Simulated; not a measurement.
# Screened interactions in TiO2 (1T sheet), part 3 of 3

Aim: U, U′ and J for the Ti t2g shell of TiO2 (1T sheet).

Non-magnetic PBEsol, then constrained RPA, plane waves, PAW.

So far. Step 4 (Constrained RPA: Ti d, bands c1 to c5, 6×6×1 mesh …): On the Ti d shell, screening brings the on-site interaction from 15.9 eV down to U = 4.50 eV. Step 5 (Constrained RPA: Ti t2g + anion p, bands v6 to c3 …): On the Ti t2g shell, screening brings the on-site interaction from 18.2 eV down to U = 8.11 eV.

### 6. Constrained RPA: Ti d + anion p, bands v6 to c5, 6×6×1 mesh, medium accuracy

Level of this step: constrained RPA on PBEsol, plane waves, PAW.

Contents of input.yaml:

```yaml
crystal:
  lattice:
    - [0.0, 2.09137625, 2.09137625]
    - [2.09137625, -2.09137625, 0.0]
    - [16.48760825, 16.48760825, -16.48760825]
  atoms:
    - { symbol: Ti, position: [0.0, 0.0, 0.3217853089] }
    - { symbol: O, position: [0.3333333333, 0.6666666667, 0.3554250051] }
    - { symbol: O, position: [0.6666666667, 0.3333333333, 0.2881456128] }
  periodic: [true, true, false]
kpoints:
  mp_grid: { grid: [9, 9, 1] }
hamiltonian:
  xc: pbesol
scf:
  occupations: { method: gaussian, width: 0.08 }
  n_extra_bands: 19
  max_iter: 150
  lower_state_search: "off"
output:
  crpa:
    kmesh: [6, 6, 1]
    target_bands: [v6, c5]
    projections: [{ species: Ti, l: d, shell: 3 }, { species: O, l: p, shell: 2 }]
  local_orbitals:
    kmesh: [12, 12, 1]
    orbitals: [{ species: Ti, l: d, shell: 3 }, { species: O, l: p, shell: 2 }]
    window: { bands: [v6, c5] }
    seedname: lo
```

Launch:

```console
$ dft run input.yaml --threads 8 --pin off --max-ram 14745MiB --backend cpu --events-out ev --progress --plain --runs-dir out
```

Numbers of over 12 decimals in the logs are rounded to 6 here.

Log:

```text
[...]
Crystal: 3 atoms, lattice volume = 216.343 Å³
Basis set: ecut = 420 eV, 4151 PW (Γ)
Bands: 31, of which v1, the nominal top of the filled ones, is band 12 counted from 1 (11 counted from 0)
Symmetry: 12 space group operations
[...]
k-points: 12 of 81
[...]
SCF iter   1: F=—  HF=-3599.433055 eV  |F-HF|=—  |Δ(HF+E_count)|=         —  Δρ=7.28e-3  dr2=9.94e-2  ethr=1.77e-3  ⟨swp⟩=9.8  Hψ=2548  notcnv=0  defer=82
[...]
SCF iter   8: F=-3599.413444 eV  HF=-3599.413444 eV  |F-HF|=9.60e-10  |Δ(HF+E_count)|=   1.18e-7  Δρ=1.48e-6  dr2=2.92e-9  ethr=4.17e-10  ⟨swp⟩=20.8  Hψ=3612  notcnv=0
SCF 1 converged in 8 iterations: F = -3599.413444 eV  dr2 = 2.92e-9
[...]
cRPA screening: q 1/36
cRPA screening: q 2/36
cRPA screening: q 6/36 (q-point 3)
cRPA screening: q 10/36 (q-point 4)
cRPA screening: q 12/36 (q-point 8)
cRPA screening: q 14/36 (q-point 9)
cRPA screening: q 18/36 (q-point 10)
cRPA screening: q 22/36 (q-point 11)
cRPA screening: q 26/36 (q-point 12)
cRPA screening: q 28/36 (q-point 15)
cRPA screening: q 30/36 (q-point 16)
cRPA screening: q 34/36 (q-point 17)
cRPA screening: q 36/36 (q-point 22)
SCF converged after 8 iterations
Free energy (F): -3599.413444 eV
[...]
Internal energy: -3599.413444 eV  (E = F + TS)
E sigma→0 (E₀):  -3599.413444 eV
Fermi energy:    -6.980776 eV
[...]
--- Band table (eV; the first three rows and the last of 12) ---
  k-point 0: bands = [... 8 lower, -12.0775, -9.0475, -8.5116, -8.5116, -5.5690, -5.5690, -3.7659, -1.1845 (-1.1845°), ... 15 higher]
  k-point 1: bands = [... 8 lower, -11.9453, -9.1593, -8.7835, -8.7589, -5.4062, -5.2732, -3.8154, -1.6096 (-1.6096°), ... 15 higher]
  k-point 2: bands = [... 8 lower, -11.5183, -10.2719, -9.2636, -8.4145, -5.2051, -4.7632, -3.9861, -2.1302, ... 15 higher]
  k-point 11: bands = [... 8 lower, -11.1872, -9.8375, -9.8375, -9.4377, -5.3324, -4.2192, -4.2192, -1.7609, ... 15 higher]
  ° read free of the cell's end (the report's vacuum.weakly_bound_levels)
[...]
χ-basis size per q: N_G = 763..798
[...]
screened: U = 13.0763 eV, U' = 11.9302 eV, J = 0.5601 eV
      screened, to within: U = 3.8e-2 eV, U' = 3.8e-2 eV, J = 8.1e-4 eV
      bare: V = 19.1445 eV, V' = 17.7473 eV, J = 0.6829 eV
    Site 1, 2P, 3 of 3 p orbitals (Wannier functions 6, 7, 8; wannier90's mr 1, 2, 3):
      screened: U = 11.9766 eV, U' = 10.3879 eV, J = 0.8047 eV
      screened, to within: U = 4.6e-2 eV, U' = 4.6e-2 eV, J = 1.2e-3 eV
      bare: V = 20.2200 eV, V' = 18.2391 eV, J = 1.0006 eV
    Site 2, 2P, 3 of 3 p orbitals (Wannier functions 9, 10, 11; wannier90's mr 1, 2, 3):
      screened: U = 11.9766 eV, U' = 10.3879 eV, J = 0.8047 eV
      screened, to within: U = 4.6e-2 eV, U' = 4.6e-2 eV, J = 1.2e-3 eV
      bare: V = 20.2200 eV, V' = 18.2391 eV, J = 1.0006 eV
[...]
```

Run time: 1.8 min. Hardware: 8 threads of Arm Neoverse V2, shared host; peak memory 2.4 GiB.

This step gave:

* U: 13.08 eV
* U prime (inter-orbital): 11.93 eV
* J: 0.5601 eV
* bare V: 19.14 eV
* bare J: 0.6829 eV
* stated bound on U: 0.03778 eV
* U over bare V: 0.6830
* electrons in the window: 12
* head of the constrained inverse dielectric matrix: 0.9251
* least eigenvalue of the projection's overlap: 0.7787
* target functions: 11
* bands in the sums: 34
* r.m.s. miss of the model bands: 2.52e-4 eV
* width of the target bands: 11.81 eV
* weight of the projected orbitals in the window: 0.9571

On the Ti d shell, screening brings the on-site interaction from 19.1 eV down to U = 13.08 eV.

Kanamori averages over each shell's functions. Crpa shells, by row:

| site | element | shell | orbitals | U (eV) | U' (eV) | J (eV) | bare V (eV) | bare V' (eV) | bare J (eV) | bound on U (eV) |
| --- | --- | --- | --- | --- | --- | --- | --- | --- | --- | --- |
| 1 | Ti | 3D | 5 | 13.08 | 11.93 | 0.5601 | 19.14 | 17.75 | 0.6829 | 0.03778 |
| 2 | O | 2P | 3 | 11.98 | 10.39 | 0.8047 | 20.22 | 18.24 | 1.001 | 0.04575 |
| 3 | O | 2P | 3 | 11.98 | 10.39 | 0.8047 | 20.22 | 18.24 | 1.001 | 0.04575 |

Projected local orbitals of the target window. The electronic bands at the labelled points (eV, zero at the Fermi level; v1 is the highest filled band, c1 the lowest empty one):

| point | v4 | v3 | v2 | v1 | c1 | c2 | c3 | c4 |
| --- | --- | --- | --- | --- | --- | --- | --- | --- |
| Γ | -5.10 | -2.07 | -1.53 | -1.53 | 1.41 | 1.41 | 3.21 | 5.80 |
| halfway | -4.45 | -3.49 | -2.38 | -1.41 | 1.81 | 2.32 | 2.93 | 4.80 |
| M | -3.98 | -3.14 | -2.57 | -2.05 | 1.66 | 2.52 | 2.61 | 5.29 |
| halfway | -3.41 | -3.36 | -2.91 | -2.14 | 1.75 | 2.60 | 2.67 | 5.28 |
| K | -4.21 | -2.86 | -2.86 | -2.46 | 1.65 | 2.76 | 2.76 | 5.22 |
| halfway | -4.30 | -3.35 | -2.91 | -1.39 | 2.14 | 2.27 | 2.81 | 4.97 |
| Γ | -5.10 | -2.07 | -1.53 | -1.53 | 1.41 | 1.41 | 3.21 | 5.80 |

The same for Kohn-Sham, solved directly:

| point | v4 | v3 | v2 | v1 | c1 | c2 | c3 | c4 |
| --- | --- | --- | --- | --- | --- | --- | --- | --- |
| Γ | -5.10 | -2.07 | -1.53 | -1.53 | 1.41 | 1.41 | 3.21 | 5.80 |
| M | -3.98 | -3.14 | -2.57 | -2.05 | 1.66 | 2.52 | 2.61 | 5.29 |
| K | -4.21 | -2.86 | -2.86 | -2.46 | 1.65 | 2.76 | 2.76 | 5.22 |
| Γ | -5.10 | -2.07 | -1.53 | -1.53 | 1.41 | 1.41 | 3.21 | 5.80 |

### 7. The windows together

Times are wall times on 8 threads of Arm Neoverse V2, shared host, good to a factor of about two.

| target | bands | functions | width (eV) | bare V (eV) | U (eV) | U′ (eV) | J (eV) | U/V | time |
| --- | --- | --- | --- | --- | --- | --- | --- | --- | --- |
| Ti t2g | c1–c3 | 3 | 1.80 | 15.71 | 4.45 | 3.60 | 0.41 | 0.28 | 24 s |
| Ti d | c1–c5 | 5 | 4.38 | 15.89 | 4.50 | 3.68 | 0.39 | 0.28 | 38 s |
| Ti t2g + anion p | v6–c3 | 9 | 9.23 | 18.18 | 8.11 | 6.99 | 0.56 | 0.45 | 81 s |
| Ti d + anion p | v6–c5 | 11 | 11.81 | 19.14 | 13.08 | 11.93 | 0.56 | 0.68 | 1.8 min |

### 8. Results

```json
{"Ti t2g": "U 4.45 eV, U′ 3.60 eV, J 0.41 eV, bare V 15.7 eV", "Ti d": "U 4.50 eV, U′ 3.68 eV, J 0.39 eV, bare V 15.9 eV", "Ti t2g + anion p": "U 8.11 eV, U′ 6.99 eV, J 0.56 eV, bare V 18.2 eV", "Ti d + anion p": "U 13.08 eV, U′ 11.93 eV, J 0.56 eV, bare V 19.1 eV", "method": "constrained RPA on non-magnetic PBEsol, 6×6×1 mesh, static; search for lower states off"}
```

In words: For Ti t2g, screening cuts the on-site interaction from 15.71 eV to 4.45 eV (28 %), while J goes only from 0.55 eV to 0.41 eV: the monopole is screened far more than the multipoles. U − 2J differs from U′ by +0.02 eV, so the Kanamori relation holds well. U is 2.5 times the width of the target bands. With the window Ti d U becomes 4.50 eV and the bare V 15.89 eV, so U/V goes from 0.28 to 0.28; the change follows the shape of the functions more than the screening. With the window Ti t2g + anion p U becomes 8.11 eV and the bare V 18.18 eV, so U/V goes from 0.28 to 0.45. The window Ti t2g is empty, so it holds no transition to leave out and its U is the fully screened RPA value. The window Ti d is empty, so it holds no transition to leave out and its U is the fully screened RPA value. The parent state is non-magnetic and the interaction static (zero frequency); U depends on the window and the orbitals, so it belongs to this model alone. A window that holds the anion p bands defines a model with explicit ligands; its U belongs to that model and is not the U of DFT+U.

[Paths, hosts, dates, memory and timing lines, banners, echoed tables and standing remarks are left out of the program output.]

[Logs are printed without paths, hosts, clocks, repeated set-up lines and the standing remarks that a program may print on its own settings, such as how far it seeks lower states.]

[Runs of the session that timed out or met a known fault of the program may be left out.]

[Hosts, paths, dates, database ids (printed as entryN), source tags and the programs' standing remarks are cut or masked in the printed files.]
